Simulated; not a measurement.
# O on Al(100), bridge start, 2x2 cell: photoemission fingerprints, part 4 of 4

What would XPS and UPS show for O on Al(100), bridge start, 2x2 cell?

DFT, PBE, plane-wave PAW, default files, scalar-relativistic.

So far, work function, upper face (eV): step 2 (the clean face) 4.27; step 3 (relaxing the atoms) 4.65.

### 4. Layer-resolved bands, DOS and potential (continued)

Maxima picked by a test of local sharpness, so broad peaks and shoulders can be missing; peaks within 0.45 eV of a curve's cut are left out. Valence peaks, by row:

| photon energy (eV) | binding energy (eV) | height (% of the maximum within 13 eV) | main shell | its share (%) |
| --- | --- | --- | --- | --- |
| 21.2 | 6.2 | 52.37 | O 2p | 87.1 |
| 21.2 | 3.9 | 100 | O 2p | 92.08 |
| 40.8 | 18.8 | 14.02 | O 2s | 91.04 |
| 40.8 | 6.2 | 52.76 | O 2p | 84.81 |
| 40.8 | 3.9 | 100 | O 2p | 90.33 |
| 1487 | 18.8 | 97.42 | O 2s | 96.42 |
| 1487 | 6.1 | 80.97 | Al 3s | 78.86 |
| 1487 | 3.7 | 100 | Al 3s | 74.63 |
| 1487 | 0.75 | 97.15 | Al 3s | 78.63 |
| 5415 | 18.8 | 73.14 | O 2s | 95.45 |
| 5415 | 6.1 | 82.81 | Al 3s | 92.91 |
| 5415 | 4.95 | 81.21 | Al 3s | 91.21 |
| 5415 | 3.65 | 99.28 | Al 3s | 92.03 |
| 5415 | 0.75 | 100 | Al 3s | 92.8 |
| 8048 | 18.8 | 66.56 | O 2s | 95.08 |
| 8048 | 6.1 | 82.84 | Al 3s | 94.78 |
| 8048 | 4.95 | 81.13 | Al 3s | 93.4 |
| 8048 | 3.65 | 99.15 | Al 3s | 94.28 |
| 8048 | 0.75 | 100 | Al 3s | 94.85 |

The planar mean, electrostatic potential oscillates, so the rows of the table below give means over windows of 2.04 Å about each position, cut where the curve ends. Its maxima inside the range that stand out by 2 % of the span (Å: eV): 8.4: -2.19, 10.5: -2.08, 12.5: -1.99, 14.7: -0.918. Its minima: 7.6: -5.91, 9.5: -6.06, 11.6: -6.07, 13.5: -6.04, 15.8: -5.92.

From the Fermi level. Planar mean, electrostatic potential against z; means over each step:

| z (Å) | planar mean, electrostatic potential (eV) |
| --- | --- |
| 1.02 | 4.37 |
| 3.06 | 4.32 |
| 5.10 | 4.03 |
| 7.14 | -3.32 |
| 9.18 | -4.64 |
| 11.22 | -4.61 |
| 13.26 | -4.53 |
| 15.30 | -3.83 |
| 17.34 | 1.38 |
| 19.38 | 4.62 |
| 21.42 | 4.64 |
| 23.46 | 4.59 |

Shapes are the site's partial DOS without matrix elements, which overweights lines from ligand s bands. Table of intensity by emission energy less the core level's binding energy, zero at the Fermi level; read off at these points; 7 of 9 lines; values in % of the unpolarised maximum:

| emission energy less the core level's binding energy (eV) | O K | O K, E along x | O K, E along y | O K, E along z | Al K-beta | Al K-beta, E along x | Al K-beta, E along y |
| --- | --- | --- | --- | --- | --- | --- | --- |
| -20.0 | 0.191 | 0.107 | 0.0634 | 0.402 | 0.934 | 1.69 | 0.416 |
| -19.0 | 0.609 | 0.126 | 0.0722 | 1.63 | 2.52 | 5.14 | 0.694 |
| -18.0 | 0.310 | 0.147 | 0.0828 | 0.699 | 1.48 | 2.75 | 0.599 |
| -17.0 | 0.178 | 0.175 | 0.0961 | 0.262 | 0.833 | 1.22 | 0.581 |
| -16.0 | 0.172 | 0.212 | 0.113 | 0.190 | 0.782 | 0.960 | 0.678 |
| -15.0 | 0.194 | 0.263 | 0.134 | 0.184 | 0.892 | 0.999 | 0.842 |
| -14.0 | 0.234 | 0.336 | 0.163 | 0.202 | 1.12 | 1.20 | 1.10 |
| -13.0 | 0.295 | 0.444 | 0.202 | 0.239 | 1.55 | 1.61 | 1.54 |
| -12.0 | 0.391 | 0.616 | 0.258 | 0.299 | 2.44 | 2.50 | 2.46 |
| -11.0 | 0.556 | 0.922 | 0.343 | 0.404 | 5.46 | 5.47 | 5.45 |
| -10.0 | 0.902 | 1.59 | 0.493 | 0.627 | 15.2 | 15.7 | 15.8 |
| -9.0 | 1.85 | 3.59 | 0.830 | 1.12 | 28.2 | 29.1 | 29.1 |
| -8.0 | 5.36 | 12.1 | 1.64 | 2.37 | 41.0 | 41.2 | 41.1 |
| -7.0 | 21.6 | 56.3 | 3.57 | 4.83 | 49.5 | 51.3 | 51.9 |
| -6.3 | 49.9 | 133 | 6.92 | 9.49 | 57.3 | 57.1 | 58.8 |
| -6.0 | 45.9 | 115 | 9.70 | 13.5 | 60.5 | 59.6 | 61.3 |
| -5.0 | 42.9 | 46.0 | 39.3 | 43.4 | 68.9 | 71.2 | 74.3 |
| -4.0 | 99.1 | 23.5 | 123 | 150 | 75.9 | 82.9 | 80.5 |
| -3.8 | 97.6 | 20.4 | 129 | 144 | 78.9 | 87.6 | 81.3 |
| -3.0 | 46.9 | 11.6 | 69.1 | 60.0 | 82.8 | 90.9 | 84.4 |
| -2.0 | 21.7 | 7.15 | 30.7 | 27.3 | 93.7 | 95.0 | 90.8 |
| -1.0 | 12.2 | 5.23 | 18.6 | 12.8 | 98.0 | 90.2 | 90.8 |
| 0.0 | 4.80 | 2.29 | 7.47 | 3.56 | 51.6 | 42.3 | 42.7 |
| 1.0 | 0.819 | 0.546 | 1.00 | 0.892 | 6.92 | 6.34 | 6.31 |

Table of broadened DOS, unweighted empty DOS by E, zero at the Fermi level; read off at these points:

| E (eV) | broadened DOS, unweighted empty DOS (states/eV/cell) |
| --- | --- |
| -0.93 | 0.00156 |
| -0.82 | 0.00625 |
| -0.72 | 0.0219 |
| -0.62 | 0.0668 |
| -0.53 | 0.179 |
| -0.42 | 0.419 |
| -0.33 | 0.866 |
| -0.23 | 1.59 |
| -0.12 | 2.59 |
| -0.03 | 3.82 |
| 0.07 | 5.13 |
| 0.17 | 6.37 |
| 0.28 | 7.42 |
| 0.38 | 8.20 |
| 0.47 | 8.71 |
| 0.57 | 8.96 |
| 0.68 | 9.03 |
| 0.78 | 8.99 |
| 0.88 | 8.91 |
| 0.97 | 8.87 |
| 1.07 | 8.87 |
| 1.18 | 8.94 |
| 1.27 | 9.08 |
| 1.38 | 9.30 |
| 1.48 | 9.62 |
| 1.57 | 10.0 |
| 1.68 | 10.5 |
| 1.77 | 10.8 |
| 1.88 | 11.1 |
| 1.98 | 11.1 |
| 2.08 | 10.9 |
| 2.17 | 10.6 |
| 2.27 | 10.3 |
| 2.38 | 9.99 |
| 2.48 | 9.75 |
| 2.58 | 9.61 |
| 2.67 | 9.56 |

Recipe: projected DOS times atomic cross section and asymmetry factor (unpolarised light, 90° from the beam), occupied states only, Fermi edge at 300 K, a Lorentzian width of 0.1 eV growing by 0.05 eV per eV of binding energy, and a resolution of 0.6 eV. Each atom is damped by exp[−depth/(λ cos θ)], θ = 30° from the normal, λ from the universal curve. Curves are cut 10 eV under the photon energy, above any shell that the free atom's threshold puts out of reach, or at the lower edge of the window: 11.2 eV at 21.2 eV, 20.8 eV at 40.8 eV, 20.8 eV at 1486.7 eV, 20.8 eV at 5414.7 eV and 20.8 eV at 8047.8 eV. Matrix elements of the solid and inelastic losses aren't modelled, nor non-dipole terms, which matter above 3 keV.

Share of each shell in the spectrum's area (%), by photon energy:

| shell | 21.2 eV | 40.8 eV | 1486.7 eV | 5414.7 eV | 8047.8 eV |
| --- | --- | --- | --- | --- | --- |
| O 2s | 0.0 | 6.7 | 20.0 | 15.2 | 13.9 |
| O 2p | 80.7 | 72.6 | 3.1 | 0.6 | 0.4 |
| Al 3s | 12.3 | 9.9 | 64.8 | 80.2 | 82.9 |
| Al 3p | 7.0 | 10.7 | 12.2 | 4.0 | 2.8 |

Cross sections used, in Mb an electron:

| shell | 21.2 eV | 40.8 eV | 1486.7 eV | 5414.7 eV | 8047.8 eV |
| --- | --- | --- | --- | --- | --- |
| O 2s | - | 0.40 | 9.4e-4 | 2.4e-5 | 7.3e-6 |
| O 2p | 2.7 | 1.6 | 6.3e-5 | 4.6e-7 | 9.4e-8 |
| Al 3s | 0.15 | 0.15 | 3.5e-4 | 1.3e-5 | 4.3e-6 |
| Al 3p | 0.070 | 0.10 | 4.0e-5 | 4.4e-7 | 1.0e-7 |

Regions along c: top from 14.6 to 20.8 Å, middle from 10.0 to 14.4 Å, bottom from 3.5 to 10.0 Å.

States with weight above 0.08 nearest the zero at Γ of the zone, within the window kept, -7.9 to 3.5 eV (levels that the program groups as degenerate share a row):

| E (eV) | weight, total | weight, top | weight, middle | weight, bottom |
| --- | --- | --- | --- | --- |
| -6.38 | 0.78 | 0.18 | 0.33 | 0.26 |
| -6.23 | 0.14 | 0.04 | 0.05 | 0.04 |
| -4.22 | 0.19 | 0.18 | 0.01 | 0.01 |
| -4.06 | 0.37 | 0.10 | 0.11 | 0.15 |
| -3.78 | 0.56 | 0.10 | 0.18 | 0.28 |
| -2.36 | 0.09 | 0.03 | 0.02 | 0.03 |
| -1.99 | 0.82 | 0.20 | 0.28 | 0.32 |
| 1.04 | 0.85 | 0.23 | 0.27 | 0.35 |
| 3.17 | 0.83 | 0.29 | 0.14 | 0.35 |

States with weight above 0.08 nearest the zero at X of the zone, within the window kept, -7.9 to 3.5 eV (levels that the program groups as degenerate share a row):

| E (eV) | weight, total | weight, top | weight, middle | weight, bottom |
| --- | --- | --- | --- | --- |
| -1.87 | 0.68 | 0.14 | 0.32 | 0.22 |
| -1.51 | 0.48 | 0.12 | 0.18 | 0.18 |
| -1.49 | 0.24 | 0.05 | 0.11 | 0.08 |
| -1.10 | 0.09 | 0.03 | 0.03 | 0.03 |
| -0.14 | 0.10 | 0.04 | 0.03 | 0.03 |
| 0.09 | 0.35 | 0.04 | 0.12 | 0.19 |
| 0.64 | 0.49 | 0.11 | 0.13 | 0.25 |
| 0.90 | 0.77 | 0.17 | 0.24 | 0.36 |
| 1.04 | 0.11 | 0.03 | 0.03 | 0.05 |
| 1.85 | 0.26 | 0.05 | 0.07 | 0.14 |

The largest force component on a free atom is 0.073 eV/Å, so the geometry isn't quite at rest for these settings. At the Fermi level the DOS is 8.18 states/eV a cell, and on the broadened curves Al 3p holds 70 % of the total there.

### 5. Core levels by total-energy differences

XPS shifts tell sites apart. Each chosen atom gets a core hole in a self-consistent pass of its own.

input.yaml reads:

```yaml
crystal:
  lattice:
    - [5.713422792, 0.0, 0.0]
    - [0.0, 5.713422792, 0.0]
    - [0.0, 0.0, 24.53]
  atoms:
    - { symbol: O_h, position: [0.5004027582, 0.0, 0.6864033481] }
    - { symbol: Al, position: [0.2324032003, 0.0, 0.6520786585] }
    - { symbol: Al_h, position: [0.7679165166, 0.0, 0.6519063] }
    - { symbol: Al_h, position: [-0.0007634759, 0.5, 0.6376106348] }
    - { symbol: Al, position: [0.499325219, 0.5, 0.6348402217] }
    - { symbol: Al, position: [0.2500867759, 0.2455559191, 0.5531909046] }
    - { symbol: Al, position: [0.7494646275, 0.2457201207, 0.553120726] }
    - { symbol: Al, position: [0.2500867759, 0.7544440809, 0.5531909046] }
    - { symbol: Al, position: [0.7494646275, 0.7542798793, 0.553120726] }
    - { symbol: Al_h, position: [0.0, 0.0, 0.470444354] }
    - { symbol: Al, position: [0.5, 0.0, 0.470444354] }
    - { symbol: Al, position: [0.0, 0.5, 0.470444354] }
    - { symbol: Al, position: [0.5, 0.5, 0.470444354] }
    - { symbol: Al, position: [0.25, 0.25, 0.388096209] }
    - { symbol: Al, position: [0.75, 0.25, 0.388096209] }
    - { symbol: Al, position: [0.25, 0.75, 0.388096209] }
    - { symbol: Al, position: [0.75, 0.75, 0.388096209] }
    - { symbol: Al, position: [0.0, 0.0, 0.305748064] }
    - { symbol: Al, position: [0.5, 0.0, 0.305748064] }
    - { symbol: Al, position: [0.0, 0.5, 0.305748064] }
    - { symbol: Al, position: [0.5, 0.5, 0.305748064] }
kpoints:
  mp_grid: { grid: [8, 8, 1] }
scf:
  occupations: { method: fermi_dirac, width: 0.05 }
  n_extra_bands: 16
hamiltonian:
  xc: pbe
  pseudopotentials: { kind: paw }
output:
  forces: true
  write_potential: true
  volumetric_format: []
  core_levels:
    shells: { O_h: "1s", Al_h: "2p" }
    counted_from: fermi_level
    add_spin: false
efield:
  axis: 3
  dipole_correction: true
```

Run with:

```
dft run input.yaml --threads 4 --pin off --max-ram 12288MiB --backend cpu --events-out ev --progress --plain --runs-dir out
```

Numbers of over 12 decimals in the logs are rounded to 6 here.

The log of the run:

```text
[...]
Crystal: 21 atoms, lattice volume = 800.738 Å³
Basis set: ecut = 420 eV, 15661 PW (Γ), exchange–correlation on 80×80×360 points (8 copies of the dense FFT grid, shifted against one another)
Bands: 49, of which v1, the nominal top of the filled ones, is band 33 counted from 1 (32 counted from 0)
Symmetry: 2 space group operations
[...]
k-points: 25 of 64 (time reversal used)
[...]
SCF iter   1: F=—  HF=-11314.954815 eV  |F-HF|=—  |Δ(HF+E_count)|=         —  Δρ=1.60e-3  dr2=5.99e-1  ethr=1.77e-3  p=-0.121 e·Å  D=-2.74e-2 V/Å  ΔV_dip=0.67 eV  dr2_dipole=3.78e-1  V_vac-E_F(+/−)=4.77/4.10 eV  ⟨swp⟩=8.7  Hψ=7170  notcnv=0  defer=25
[...]
SCF iter   7: F=-11314.942031 eV  HF=-11314.942031 eV  |F-HF|=2.80e-8  |Δ(HF+E_count)|=   1.38e-7  Δρ=8.42e-7  dr2=1.18e-8  ethr=1.52e-10  p=-0.056 e·Å  D=-1.27e-2 V/Å  ΔV_dip=0.31 eV  dr2_dipole=7.37e-10  V_vac-E_F(+/−)=4.64/4.33 eV  ⟨swp⟩=27.5  Hψ=11915  notcnv=0
SCF 1 converged in 7 iterations: F = -11314.942031 eV  dr2 = 1.18e-8
[...]
── core hole 1/4: 1s of O_h 0 ──
── 1s of O_h 0: 528.874 eV over the cell without the hole, in 9 iterations ──
── core hole 2/4: 2p of Al_h 2 ──
── 2p of Al_h 2: 73.127 eV over the cell without the hole, in 9 iterations ──
── core hole 3/4: 2p of Al_h 3 ──
── 2p of Al_h 3: 73.037 eV over the cell without the hole, in 9 iterations ──
── core hole 4/4: 2p of Al_h 9 ──
── 2p of Al_h 9: 72.948 eV over the cell without the hole, in 9 iterations ──
SCF converged after 7 iterations
Free energy (F): -11314.942031 eV
[...]
Internal energy: -11314.874234 eV  (E = F + TS)
E sigma→0 (E₀):  -11314.908133 eV
Entropy (-TS):   -0.067797 eV (-3.228 meV/atom)
Fermi energy:    0.793469 eV
Dipole field:    D = -0.012714 V/Å  (p = -0.056263 e·Å, saw-weighted, corrected)
Work function:   Φ+ = 4.6377 eV   Φ− = 4.3258 eV
[...]
--- Forces (eV/Å), atoms counted from 1 ---
  atom   1  O_h     -0.01096278     0.00000000    -0.02969981
  atom   2  Al       0.04912379     0.00000000     0.06281791
  atom   3  Al_h    -0.04065216     0.00000000     0.06898133
  atom   4  Al_h     0.00362287     0.00000000     0.07296454
  atom   5  Al       0.00218899     0.00000000     0.01671722
  atom   6  Al      -0.01409753     0.04673871    -0.02369430
  atom   7  Al       0.01448004     0.04343146    -0.02025344
  atom   8  Al      -0.01409753    -0.04673871    -0.02369430
  atom   9  Al       0.01448004    -0.04343146    -0.02025344
  atom  10  Al_h    -0.00037187     0.00000000     0.00904590
  atom  11  Al      -0.00220761     0.00000000     0.04867570
  atom  12  Al       0.00133754     0.00000000     0.05152921
  atom  13  Al      -0.00324322     0.00000000     0.07818195
  atom  14  Al      -0.03598117     0.00121015     0.07322175
  atom  15  Al       0.03584179     0.00132744     0.07296645
  atom  16  Al      -0.03598117    -0.00121015     0.07322175
  atom  17  Al       0.03584179    -0.00132744     0.07296645
  atom  18  Al       0.00033748     0.00000000    -0.13713623
  atom  19  Al       0.00011385     0.00000000    -0.15132325
  atom  20  Al       0.00014838     0.00000000    -0.15355600
  atom  21  Al       0.00007759     0.00000000    -0.14166253
  max |Σ_I F_I| component: 1.69e-5 eV/Å
--- Band table (eV; the first three rows and the last of 25) ---
  k-point 0: bands = [... 29 lower, -0.5449, -0.4464, -0.3118, 0.5017, 0.5868, 0.6503, 0.8849, 0.9582, ... 12 higher]
  k-point 1: bands = [... 29 lower, -0.0641, 0.0327, 0.1748, 0.2282, 0.3323, 0.7317, 1.1430, 1.2887, ... 12 higher]
  k-point 2: bands = [... 29 lower, -0.5383, -0.2004, 0.1569, 0.7719, 1.1366, 1.2300, 1.4195, 1.4507, ... 12 higher]
  k-point 24: bands = [... 29 lower, 0.7338, 1.0304, 1.2880, 1.3592, 1.3806, 1.4810, 1.6737, 1.7561, ... 12 higher]
--- Core levels from the Fermi level (as output.core_levels.counted_from types it; a hole's nearest image at 5.7 Å) ---
  the holes have no spin, as output.core_levels.add_spin types it
  atom         alike  shell      binding/eV   shift/eV difference/eV images/eV   SCF
  O_h 0            1     1s         528.874     +0.000       528.874         –     9
  Al_h 2           1     2p          73.127     +0.000        73.127         –     9
  Al_h 3           1     2p          73.037     -0.090        73.037         –     9
  Al_h 9           1     2p          72.948     -0.179        72.948         –     9
  the dataset of O_h with a 1s hole: scattering error 0.001 eV (0.001 eV in the local channel); free atom: scalar-relativistic, large and small components
  the dataset of Al_h with a 2p hole: scattering error 0.001 eV (0.004 eV in the local channel); free atom: scalar-relativistic, large and small components
  the two lines of Al_h's 2p: 2p1/2 +0.276 eV and 2p3/2 -0.138 eV off its levels, 1 : 2 in strength
```

The job ended after 2.9 min (4 threads of Arm Neoverse V1, shared host; peak memory 1.8 GiB).

Levels are total-energy differences with one electron taken from the core. The electron goes to the Fermi level, so the difference is a binding energy from E_F. The hole's nearest image is 5.7 Å away, and the holes carry no spin, so absolute levels are rough.

| atom | region | shell | level (eV) | shift (eV) | potential at nucleus, shift (V) | j lines (eV) | doubts |
| --- | --- | --- | --- | --- | --- | --- | --- |
| O1 | adsorbate | 1s | 528.87 | - | +0.00 | - | - |
| Al3 | layer 1 | 2p | 73.13 | +0.18 | +0.08 | 73.40 / 72.99 | - |
| Al4 | layer 1 | 2p | 73.04 | +0.09 | +0.33 | 73.31 / 72.90 | - |
| Al10 | layer 3 | 2p | 72.95 | +0.00 | +0.00 | 73.22 / 72.81 | - |

Levels of p, d and f shells are means over their two j lines, weighted by degeneracy; the splitting comes from the atom's own solve. Shifts count from the last listed atom of each element. A higher potential at the nucleus binds core electrons more tightly, so that column is a rough initial-state shift.

The Al 2p lines of the listed atoms alone (other atoms of the cell aren't counted), as Gaussians 0.8 eV wide, no depth weighting. Intensity against Al 2p level; read off at these points:

Al 2p level (eV), intensity (%) and a bar:
```
     71.4          0 
     71.5          0 
     71.6          0 
     71.7          0 
     71.8          1 
     71.9          1 
     72.0          3 #
     72.1          6 ##
     72.2         10 ###
     72.3         18 #####
     72.4         29 #########
     72.5         43 #############
     72.6         58 #################
     72.7         74 ######################
     72.8         87 ##########################
     72.9         96 #############################
     73.0        100 ##############################
     73.1         98 #############################
     73.2         90 ###########################
     73.3         78 ########################
     73.4         65 ###################
     73.5         51 ###############
     73.6         38 ###########
     73.7         26 ########
     73.8         17 #####
     73.9         11 ###
     74.0          6 ##
     74.1          3 #
     74.2          2 
     74.3          1 
     74.4          0 
     74.5          0 
     74.6          0 
     74.7          0 
     74.8          0
```

### 6. Results

| Quantity | Value |
| --- | --- |
| work function | 4.64 eV (other face 4.33 eV) |
| change from the clean face | +0.36 eV |
| Al core shifts among the listed atoms, from the last listed one | +0.00 to +0.18 eV |

**Reading.** The Fermi level of O on Al(100), bridge start, 2x2 cell lies 4.64 eV (other face 4.33 eV) below the vacuum, a change of +0.36 eV from the clean face. The sign fits the charge transfer: O is more electronegative than the metal and draws charge outwards, a dipole that raises the barrier. Only the strongest levels a point were stored, too few to count surface states. The group slid 1.4 Å sideways from its starting site. After relaxation O1 stands 1.04 Å above the top layer, bonded to 2 Al atoms at 1.75 Å. The bare lower face differs from the lower face of the clean 1×1 slab by 0.04 eV, a measure of the error from mesh and slab. Core shifts: Al +0.00 to +0.18 eV. Among the sites run, the most bound Al 2p level is that of Al3 (layer 1), bonded to 3 Al and 1 O; the least bound, 0.18 eV shallower, that of Al10 (layer 3), bonded to 12 Al. At 21.2 eV the valence spectrum has its highest listed peaks within 10.8 eV at 3.9 eV (O 2p) and 6.2 eV (O 2p). At 1486.7 eV the valence spectrum has its highest listed peaks within 13 eV at 0.8 eV (Al 3s), 3.7 eV (Al 3s) and 6.1 eV (Al 3s). The shell named is the one with most of the intensity, cross sections included, not always the one with most states there. In the main run, from 1486.7 eV towards hard X-rays the Al 3s share grows by 18 points, as its cross section falls more slowly with photon energy than those of the shells it gains on. The slab's own atoms span 8.5 Å, so bulk bands appear as a few quantum-well levels, and states of the two faces can mix.

[Logs are printed without paths, hosts, clocks, repeated set-up lines and the standing remarks that a program may print on its own settings, such as how far it seeks lower states.]

[Hosts, paths, dates, database ids (printed as entryN), source tags and the programs' standing remarks are cut or masked in the printed files.]

[Maps of the electrostatic potential energy from the program leave out the sawtooth potential of an applied field or a dipole correction, so their vacuum need not be flat; work functions include it.]
